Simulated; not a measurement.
# Simulated STM of Pb(111)-(2x2)-Cl, bridge site, part 2 of 4

What would an STM show on Pb(111)-(2x2)-Cl, bridge site at several biases?

Plane-wave DFT, PBE, built-in PAW (the session's first sound run).

So far, work function, upper face (eV): step 2 (relaxation) 5.20.

**3. Images and spectra**

This step: plane-wave DFT, PBE, built-in PAW; Tersoff-Hamann images.

In the Tersoff-Hamann model the current follows the density of the states between the Fermi level and the bias, at the tip's place. That density is a faint tail, so the mesh is dense, empty bands are added and converged tightly, and narrow windows give the spectrum.

input.yaml

```yaml
crystal:
  lattice:
    - [7.0003571337, 0.0, 0.0]
    - [3.5001785669, 6.0624871134, 0.0]
    - [0.0, 0.0, 27.3994673425]
  atoms:
    - { symbol: Pb, position: [0.0, 0.0, 0.3102250089] }
    - { symbol: Pb, position: [0.0, 0.5, 0.3102250089] }
    - { symbol: Pb, position: [0.5, 0.0, 0.3102250089] }
    - { symbol: Pb, position: [0.5, 0.5, 0.3102250089] }
    - { symbol: Pb, position: [0.166666665, 0.16666667, 0.4145293662] }
    - { symbol: Pb, position: [0.166666665, 0.66666667, 0.4145293662] }
    - { symbol: Pb, position: [0.666666665, 0.16666667, 0.4145293662] }
    - { symbol: Pb, position: [0.666666665, 0.66666667, 0.4145293662] }
    - { symbol: Pb, position: [0.3372939969, 0.3342560464, 0.5236088252] }
    - { symbol: Pb, position: [0.331308963, 0.8373820741, 0.5257321439] }
    - { symbol: Pb, position: [0.8284499566, 0.3342560464, 0.5236088252] }
    - { symbol: Pb, position: [0.8375230682, 0.8249538637, 0.5213379426] }
    - { symbol: Pb, position: [0.0018581289, -0.0045841354, 0.6336191102] }
    - { symbol: Pb, position: [-0.0011691531, 0.5023383061, 0.6256625658] }
    - { symbol: Pb, position: [0.5027260065, -0.0045841354, 0.6336191102] }
    - { symbol: Pb, position: [0.5044308462, 0.4911383076, 0.6280045148] }
    - { symbol: Cl, position: [0.2481973946, 0.0036052109, 0.715787568] }
kpoints:
  mp_grid: { grid: [12, 12, 1] }
hamiltonian:
  xc: pbe
scf:
  occupations: { method: fermi_dirac, width: 0.05 }
  convergence: { dr2_threshold: 1.0e-09 }
  n_extra_bands: 33
efield:
  axis: 3
  dipole_correction: true
  ramp_position: 0.97
  ramp_width: 0.06
output:
  band_densities:
    - { e_range: [-0.3, 0] }
    - { e_range: [-1.0, 0] }
    - { e_range: [-2.0, 0] }
    - { e_range: [0, 0.3] }
    - { e_range: [0, 1.0] }
    - { e_range: [0, 2.0] }
    - { e_range: [-2.0, -1.8] }
    - { e_range: [-1.8, -1.6] }
    - { e_range: [-1.6, -1.4] }
    - { e_range: [-1.4, -1.2] }
    - { e_range: [-1.2, -1.0] }
    - { e_range: [-1.0, -0.8] }
    - { e_range: [-0.8, -0.6] }
    - { e_range: [-0.6, -0.4] }
    - { e_range: [-0.4, -0.2] }
    - { e_range: [-0.2, 0.0] }
    - { e_range: [0.0, 0.2] }
    - { e_range: [0.2, 0.4] }
    - { e_range: [0.4, 0.6] }
    - { e_range: [0.6, 0.8] }
    - { e_range: [0.8, 1.0] }
    - { e_range: [1.0, 1.2] }
    - { e_range: [1.2, 1.4] }
    - { e_range: [1.4, 1.6] }
    - { e_range: [1.6, 1.8] }
    - { e_range: [1.8, 2.0] }
  band_residual_tolerance: 0.0001
  dos: { projected: true, e_range: [-5, 4] }
  write_potential: true
  write_density: true
  volumetric_format: npy
```

Run with:

```bash
$ dft run input.yaml --threads 4 --pin off --max-ram 12288MiB --backend cpu --events-out ev --progress --plain --runs-dir out
```

Numbers of over 12 decimals in the logs are rounded to 6 here.

The program printed:

```text
[...]
Crystal: 17 atoms, lattice volume = 1162.822 Å³
Basis set: ecut = 420 eV, 22765 PW (Γ)
Bands: 149, of which v1, the nominal top of the filled ones, is band 116 counted from 1 (115 counted from 0)
Symmetry: 2 space group operations
[...]
k-points: 43 of 144 (time reversal used)
[...]
SCF iter   1: F=—  HF=-191582.191556 eV  |F-HF|=—  |Δ(HF+E_count)|=         —  Δρ=1.16e-3  dr2=3.09e-1  ethr=1.77e-3  p=-0.273 e·Å  D=-4.25e-2 V/Å  ΔV_dip=1.16 eV  dr2_dipole=1.84e-1  V_vac-E_F(+/−)=4.89/3.73 eV  ⟨swp⟩=6.9  Hψ=25934  notcnv=0  defer=493
[...]
SCF iter   9: F=-191582.182111 eV  HF=-191582.182111 eV  |F-HF|=2.62e-10  |Δ(HF+E_count)|=   2.44e-9  Δρ=1.62e-7  dr2=4.93e-10  ethr=1.00e-12  p=-0.330 e·Å  D=-5.14e-2 V/Å  ΔV_dip=1.41 eV  dr2_dipole=2.43e-11  V_vac-E_F(+/−)=5.21/3.80 eV  ⟨swp⟩=19.3  Hψ=40207  notcnv=0
SCF 1 converged in 9 iterations: F = -191582.182111 eV  dr2 = 4.93e-10
[...]
WARN: The output density's exchange-correlation potential varies sharply where the density is thin. Do not read a vacuum level from v_tot or v_xc, or from such a field of the output density. On a cell that repeats whose density bears no net charge and no dipole along the vacuum's axis use v_es (v_loc + v_h of the components); under efield.dipole_correction with no amplitude use v_es + v_field, which holds any externa [...]
SCF converged after 9 iterations
Free energy (F): -191582.182111 eV
[...]
Internal energy: -191582.110910 eV  (E = F + TS)
E sigma→0 (E₀):  -191582.146510 eV
Entropy (-TS):   -0.071201 eV (-4.188 meV/atom)
Fermi energy:    2.136452 eV
Dipole field:    D = -0.051365 V/Å  (p = -0.330082 e·Å, saw-weighted, corrected)
Work function:   Φ+ = 5.2075 eV   Φ− = 3.8001 eV
[...]
--- Band table (eV; the first three rows and the last of 43) ---
  k-point 0: bands = [... 112 lower, 0.2629, 1.0543, 2.9028, 3.0128, 3.0858, 3.1752, 3.3164, 3.3437, ... 29 higher]
  k-point 1: bands = [... 112 lower, 0.3791, 1.0860, 2.5903, 2.8506, 2.9376, 3.2239, 3.4763, 3.4887, ... 29 higher]
  k-point 2: bands = [... 112 lower, 0.7841, 1.1886, 2.1279, 2.6312, 2.7177, 3.2904, 3.5382, 3.6309, ... 29 higher]
  k-point 42: bands = [... 112 lower, 1.4169, 1.6186, 1.7955, 1.9741, 2.1082, 2.4771, 2.5204, 2.8931, ... 29 higher]
--- Band densities, each state counted as filled ---
  window                                       electrons  max residual (eV)  cut levels
  e_range: [-0.3, 0]                            2.722222             2.8e-6           0
  e_range: [-1, 0]                              9.583333             2.8e-6           0
  e_range: [-2, 0]                             19.916667             2.8e-6           0
  e_range: [0, 0.3]                             2.444444             4.3e-5           0
  e_range: [0, 1]                               8.486111             4.9e-5           0
  e_range: [0, 2]                              20.500000             4.9e-5           0
  e_range: [-2, -1.8]                           2.680556             2.2e-6           0
  e_range: [-1.8, -1.6]                         2.861111             2.0e-6           0
  e_range: [-1.6, -1.4]                         1.972222             2.0e-6           0
  e_range: [-1.4, -1.2]                         1.486111             1.9e-6           0
  e_range: [-1.2, -1]                           1.333333             2.3e-6           0
  e_range: [-1, -0.8]                           2.277778             2.0e-6           0
  e_range: [-0.8, -0.6]                         2.041667             2.0e-6           0
  e_range: [-0.6, -0.4]                         1.611111             2.4e-6           0
  e_range: [-0.4, -0.2]                         1.875000             2.4e-6           0
  e_range: [-0.2, 0]                            1.777778             2.8e-6           0
  e_range: [0, 0.2]                             1.819444             4.3e-5           0
  e_range: [0.2, 0.4]                           0.916667             4.5e-5           0
  e_range: [0.4, 0.6]                           2.027778             4.9e-5           0
  e_range: [0.6, 0.8]                           1.638889             2.9e-5           0
  e_range: [0.8, 1]                             2.083333             3.3e-5           0
  e_range: [1, 1.2]                             2.805556             3.0e-5           0
  e_range: [1.2, 1.4]                           2.527778             3.1e-5           0
  e_range: [1.4, 1.6]                           2.402778             3.1e-5           0
  e_range: [1.6, 1.8]                           2.513889             3.2e-5           0
  e_range: [1.8, 2]                             1.763889             3.2e-5           0
```

Run time: 3.2 min. Hardware: 4 threads of AMD EPYC 9R14 (Zen 4), shared host; peak memory 8.8 GiB.

Reading the cycles: dr2 is the Hartree energy of the density residual (eV), the measure of convergence; HF is the Harris–Foulkes estimate of the energy, which meets the free energy F at convergence.

Numbers from this step:

* energy at zero smearing: -191582.1465 eV
* work function, upper face: 5.207 eV
* work function, lower face: 3.800 eV
* dipole along the normal: -0.3301 e·Å
* decay constant at -0.3 V: 1.300 Å⁻¹
* decay constant at -1 V: 1.330 Å⁻¹
* decay constant at -2 V: 1.367 Å⁻¹
* decay constant at +0.3 V: 1.280 Å⁻¹
* decay constant at +1 V: 1.256 Å⁻¹
* decay constant at +2 V: 1.074 Å⁻¹
* step between the vacuum levels: 1.407 eV

Tip height over the top atom over a1 and a2. Constant current at the density 3.538e-08 e/Å^3, sample bias +1 V.

Ten even steps from '0' (4.42 Å) to '9' (5.46 Å):
```
678899999988765432222345
677899999998776533222335
567788999988776543211234
456778888888776543211123
345667788887766543211112
234456677777665443211011
112345566666655432110000
001233455555554332100000
000112334444443321100000
000001122333332211000000
000000111222222111000000
111000000111111100000011
222111000000000000001112
333322111000000000111223
444443321100000000112334
555555433211000001123345
666666554322100001223455
677777665443211011234456
778888776654321111234566
788888887765432111234567
788999988776543211234567
789999999877653322233567
788999999887654322223456
788999999988765432223456
```
Columns: a1 from 0 to 0.958; rows upwards: a2 from 0 to 0.958.

Tip height over the top atom over a1 and a2. Constant current at the density 3.985e-07 e/Å^3, sample bias +2 V.

Ten even steps from '_' (4.66 Å) to '@' (5.38 Å):
```
**####%%@@@@@@@@@@@@%%####**++--::::....::::--++
++**##%%%%@@@@@@@@@@%%%%##**++==--::......::--==
==++**##%%%%@@@@@@@@%%%%##**++==--::........::--
--==++**####%%%%%%%%%%####**++==--::..........::
::--==++****############****++==--::....____....
..::--==++++****######****++++==--::....______..
__..::----==++++********++++==----::..__________
____..::::--======++++++======--::::..__________
______....::::----========----::::....__________
________......::::----------::::......__________
__________........::::::::::::........__________
................................................
::::::............________________............::
------::::::::......______________......::::::::
========------::......____________......::------
++++++++++====--::::....__________....::::--====
++********++++====--::....________....::--====++
****######****++++==--::....______....::--==++++
######%%%%######**++==--::............::--==++**
####%%%%%%%%%%####**++==--::..........::--==++**
##%%%%@@@@@@@@%%%%##**++==--::........::--==++**
##%%%%@@@@@@@@@@%%%%##**++==--::......::--==++**
##%%%%@@@@@@@@@@@@%%%%##**++----::....::----++**
**##%%@@@@@@@@@@@@@@%%##**++==--::::..::::--==++
```
Columns: a1 from 0 to 0.958; rows upwards: a2 from 0 to 0.958.

Tip height over the top atom over a1 and a2. Constant current at the density 1.358e-05 e/Å^3, sample bias -2 V.

Values in Å, 12 rows by 16 columns, each cell a mean:
```
3.01 3.23 3.42 3.52 3.57 3.56 3.49 3.37 3.16 2.92 2.54 2.25 2.09 2.11 2.35 2.65
2.70 2.97 3.22 3.36 3.45 3.48 3.45 3.37 3.20 3.00 2.66 2.35 2.10 2.05 2.12 2.33
2.30 2.57 2.89 3.07 3.23 3.29 3.30 3.26 3.13 2.97 2.67 2.39 2.12 2.03 2.02 2.08
2.06 2.17 2.43 2.65 2.87 2.98 3.04 3.03 2.95 2.81 2.57 2.34 2.11 2.03 2.00 2.01
2.04 2.04 2.09 2.21 2.40 2.54 2.65 2.68 2.64 2.55 2.37 2.21 2.07 2.03 2.03 2.04
2.17 2.15 2.10 2.07 2.09 2.15 2.24 2.29 2.29 2.25 2.17 2.10 2.06 2.08 2.13 2.16
2.49 2.48 2.40 2.30 2.16 2.09 2.07 2.08 2.10 2.09 2.07 2.06 2.10 2.19 2.34 2.43
2.85 2.88 2.84 2.75 2.56 2.38 2.17 2.08 2.05 2.04 2.04 2.06 2.17 2.35 2.58 2.73
3.10 3.17 3.18 3.13 3.00 2.83 2.55 2.31 2.11 2.05 2.04 2.07 2.22 2.45 2.76 2.95
3.24 3.34 3.40 3.39 3.31 3.19 2.97 2.72 2.37 2.16 2.06 2.07 2.22 2.47 2.82 3.04
3.28 3.41 3.51 3.53 3.50 3.42 3.26 3.06 2.73 2.42 2.15 2.08 2.17 2.39 2.76 3.03
3.20 3.37 3.52 3.57 3.58 3.54 3.43 3.27 3.00 2.72 2.34 2.14 2.11 2.24 2.60 2.90
```
Columns: a1 from 0 to 0.958; rows upwards: a2 from 0 to 0.958.

Tip height over the top atom over a1 and a2. Constant current at the density 5.740e-08 e/Å^3, sample bias -2 V.

Ten even steps from '_' (4.33 Å) to '@' (5.45 Å):
```
**##%%@@@@@@@@@@@@@@@@%%##**++==--::....::--==++
**####%%@@@@@@@@@@@@@@%%####**++--::......::--++
++**##%%%%@@@@@@@@@@@@%%%%##**++==--::....::--==
==++**####%%%%@@@@@@%%%%####**++==--::......::--
--==++**####%%%%%%%%%%%%####**++==--::..____..::
::--==++****######%%######****++==--::..______..
..::--==++++****########****++++==--::..________
__..::----==++++**********++++==----::..________
____..::::--====++++++++++++====--::::..________
____......::----==============----::......______
............::::::------------::::::............
::::::::..........::::::::::::::..........::::::
--------::::::........................::::::----
==========----::......__________......::----====
++++++++++====--::::..____________..::::--====++
**********++++==----::..__________..::----==++++
**########****++++==--::..________..::--==++++**
######%%######****++==--::..______..::--==++****
##%%%%%%%%%%%%####**++==--::..____..::--==++**##
##%%%%@@@@@@%%%%####**++==--::......::--==++**##
%%%%@@@@@@@@@@@@%%%%##**++==--::....::--==++**##
##%%@@@@@@@@@@@@@@%%####**++--::......::--++**##
##%%@@@@@@@@@@@@@@@@%%##**++==--::....::--==++**
##%%%%@@@@@@@@@@@@@@%%%%##**++==--::..::--==++**
```
Columns: a1 from 0 to 0.958; rows upwards: a2 from 0 to 0.958.

Density over a1 and a2. Constant height 5 Å over the top atom, sample bias +2 V.

Ten even steps from '0' (2.13 × 1e-7 e/Å³) to '9' (9.23 × 1e-7 e/Å³):
```
356789999876532210000122
345678999876543211000112
234567788776543211000011
123456677766543211000001
112334556655433211000000
011223445554432211000000
001112333443332111000000
000011222232222110000000
000001111222211110000000
000000011111111100000000
000000000001100000000000
000000000000000000000000
000000000000000000000000
111111000000000000000111
222211110000000000001111
233322211100000000011122
334433322110000000011223
445554433211000000011233
456666544321100000011234
566777665432110000011234
567888876543211000011234
567899987654321100011234
567899998765322100001223
456899999865432110001123
```
Columns: a1 from 0 to 0.958; rows upwards: a2 from 0 to 0.958.

Table of local density of states 4 A over the top atom by energy, zero at the Fermi level; values in e/(Å³ eV):

| energy (eV) | mean over the cell | over Cl (atom 17) | over Pb (atom 13) |
| --- | --- | --- | --- |
| -1.90 | 2.9e-7 | 1.4e-6 | 4.0e-7 |
| -1.70 | 3.3e-7 | 1.8e-6 | 4.8e-7 |
| -1.50 | 2.3e-7 | 1.2e-6 | 3.5e-7 |
| -1.30 | 1.1e-7 | 4.9e-7 | 1.6e-7 |
| -1.10 | 5.0e-7 | 2.0e-6 | 6.9e-7 |
| -0.90 | 9.7e-7 | 4.3e-6 | 1.4e-6 |
| -0.70 | 3.4e-7 | 1.4e-6 | 5.4e-7 |
| -0.50 | 3.0e-7 | 1.4e-6 | 4.7e-7 |
| -0.30 | 4.4e-7 | 2.0e-6 | 6.8e-7 |
| -0.10 | 8.2e-7 | 3.9e-6 | 1.3e-6 |
| 0.10 | 7.6e-7 | 3.7e-6 | 1.2e-6 |
| 0.30 | 2.4e-7 | 1.1e-6 | 3.9e-7 |
| 0.50 | 4.3e-7 | 1.8e-6 | 6.5e-7 |
| 0.70 | 3.4e-7 | 1.3e-6 | 5.5e-7 |
| 0.90 | 3.9e-7 | 1.4e-6 | 6.1e-7 |
| 1.10 | 2.3e-6 | 4.1e-6 | 2.7e-6 |
| 1.30 | 3.7e-6 | 9.8e-6 | 4.9e-6 |
| 1.50 | 3.1e-6 | 9.3e-6 | 4.5e-6 |
| 1.70 | 3.6e-6 | 1.2e-5 | 5.4e-6 |
| 1.90 | 1.6e-6 | 4.2e-6 | 2.3e-6 |

States from -1 to 0 eV. Table of planar mean of the window's density by height over the top atom:

| height over the top atom (Å) | planar mean of the window's density (e/Å³) |
| --- | --- |
| 1.50 | 4.3e-4 |
| 1.75 | 2.2e-4 |
| 2.00 | 1.2e-4 |
| 2.25 | 6.0e-5 |
| 2.50 | 3.1e-5 |
| 2.75 | 1.6e-5 |
| 3.00 | 8.3e-6 |
| 3.25 | 4.2e-6 |
| 3.50 | 2.2e-6 |
| 3.75 | 1.1e-6 |
| 4.00 | 5.7e-7 |
| 4.25 | 3.0e-7 |
| 4.50 | 1.5e-7 |
| 4.75 | 7.8e-8 |
| 5.00 | 4.0e-8 |
| 5.25 | 2.1e-8 |
| 5.50 | 1.1e-8 |
| 5.75 | 5.4e-9 |
| 6.00 | 2.7e-9 |
| 6.25 | 1.3e-9 |
| 6.50 | 5.8e-10 |

Projected DOS per atom over height of the atomic layer and energy from the Fermi level. Layers: Pb4 Pb4 Pb4 Pb4 Cl from below.

Values in states/eV, 22 rows by 5 columns, each cell a mean:
```
0.5 0.6 0.7 0.6 0.1
0.6 0.6 0.6 0.7 0.1
0.9 0.8 0.8 1.0 0.1
0.9 0.9 0.8 0.9 0.1
0.7 0.6 0.5 0.7 0.1
0.7 0.6 0.7 0.7 0.1
0.8 0.7 0.7 0.8 0.2
0.8 0.6 0.6 0.7 0.1
0.6 0.4 0.4 0.5 0.1
0.6 0.4 0.5 0.5 0.2
0.6 0.4 0.5 0.5 0.2
0.7 0.5 0.6 0.6 0.4
0.5 0.4 0.4 0.5 0.3
0.7 0.6 0.6 0.6 0.4
0.8 0.9 0.9 0.6 0.7
0.7 0.8 0.7 0.3 0.9
0.4 0.5 0.4 0.4 3.1
0.2 0.3 0.3 0.5 4.8
0.1 0.2 0.2 0.3 1.9
0.0 0.0 0.0 0.0 0.2
0.0 0.0 0.0 0.0 0.0
0.0 0.0 0.0 0.0 0.0
```
Columns: height of the atomic layer (Å) from 8.5 to 19.6 (not evenly spaced); rows upwards: energy from the Fermi level (eV) from -4.97 to 3.92.

Band density in the ca plane at fractional y = 0.000, with atoms of Pb and Cl within 0.2 Å of it.

Ten steps, logarithmic in the rise over the least value, from '0' (0.00 × 1e-2 Å⁻³) to '9' (2.81 × 1e-2 Å⁻³), each cell a mean:
```
55444444555666666478766531100000000000000000
55555555556666665456666532100000000000000000
55555555566676666566666432100000000000000000
66666655666666666666665431000000000000000000
66666655666666666666665431000000000000000000
66666655666666666666665431000000000000000000
55555555566676666566666432100000000000000000
55555555556666665456666532100000000000000000
55444444555666666477766531100000000000000000
55444444455666676577666421111000000000000000
65555544555666677667665323332110000000000000
66665555566666667777763456654310000000000000
66666555666666666777644788876421000000000000
66666666666666655666535997887421000000000000
66666666666666655666535997887421000000000000
66666555666666666777643788876421000000000000
66665555566666667777763456654310000000000000
55555544555666677667665323332110000000000000
55444444455666676577666421111000000000000000
```
Columns run along c (16.0 Å, from fractional 0.38 to 0.97 of the cell), rows up along a (7.0 Å). Atoms in or near the plane, at fractional coordinates: Pb at (0.63, 0.00), Pb at (0.63, 0.50), Cl at (0.72, 0.25).

Band density in the ca plane at fractional y = 0.000, with atoms of Pb and Cl within 0.2 Å of it.

Values in units of 1e-2 Å⁻³, 10 rows by 16 columns, each cell a mean:
```
1.7 1.1 0.7 1.2 1.9 1.7 1.2 2.4 1.5 0.1 0.0 0.0 0.0 0.0 0.0 0.0
1.7 1.9 1.3 2.1 2.2 1.7 1.3 2.3 1.0 0.1 0.0 0.0 0.0 0.0 0.0 0.0
1.7 2.3 1.6 2.5 2.2 1.8 1.4 1.9 0.8 0.1 0.0 0.0 0.0 0.0 0.0 0.0
1.7 1.7 1.1 1.8 2.1 1.7 1.1 2.3 1.2 0.1 0.0 0.0 0.0 0.0 0.0 0.0
1.7 1.0 0.6 1.1 1.8 1.8 1.5 2.4 1.4 0.1 0.0 0.0 0.0 0.0 0.0 0.0
1.7 1.1 0.6 1.2 1.9 2.1 2.1 1.8 0.6 0.7 0.3 0.0 0.0 0.0 0.0 0.0
1.9 1.8 1.2 1.9 2.1 1.8 2.4 1.4 2.7 4.7 1.2 0.1 0.0 0.0 0.0 0.0
1.9 2.1 1.4 2.2 2.1 1.5 1.9 0.9 5.9 5.5 2.1 0.1 0.0 0.0 0.0 0.0
1.9 1.6 1.0 1.7 2.1 1.9 2.5 1.6 1.5 3.3 0.9 0.1 0.0 0.0 0.0 0.0
1.7 1.0 0.6 1.1 1.8 2.1 2.0 1.9 0.8 0.4 0.1 0.0 0.0 0.0 0.0 0.0
```
Columns run along c (16.0 Å, from fractional 0.38 to 0.97 of the cell), rows up along a (7.0 Å). Atoms in or near the plane, at fractional coordinates: Pb at (0.63, 0.00), Pb at (0.63, 0.50), Cl at (0.72, 0.25).

(Part 2 of 4 ends here.)

[Logs are printed without paths, hosts, clocks, repeated set-up lines and the standing remarks that a program may print on its own settings, such as how far it seeks lower states.]

[Hosts, paths, dates, database ids (printed as entryN), source tags and the programs' standing remarks are cut or masked in the printed files.]
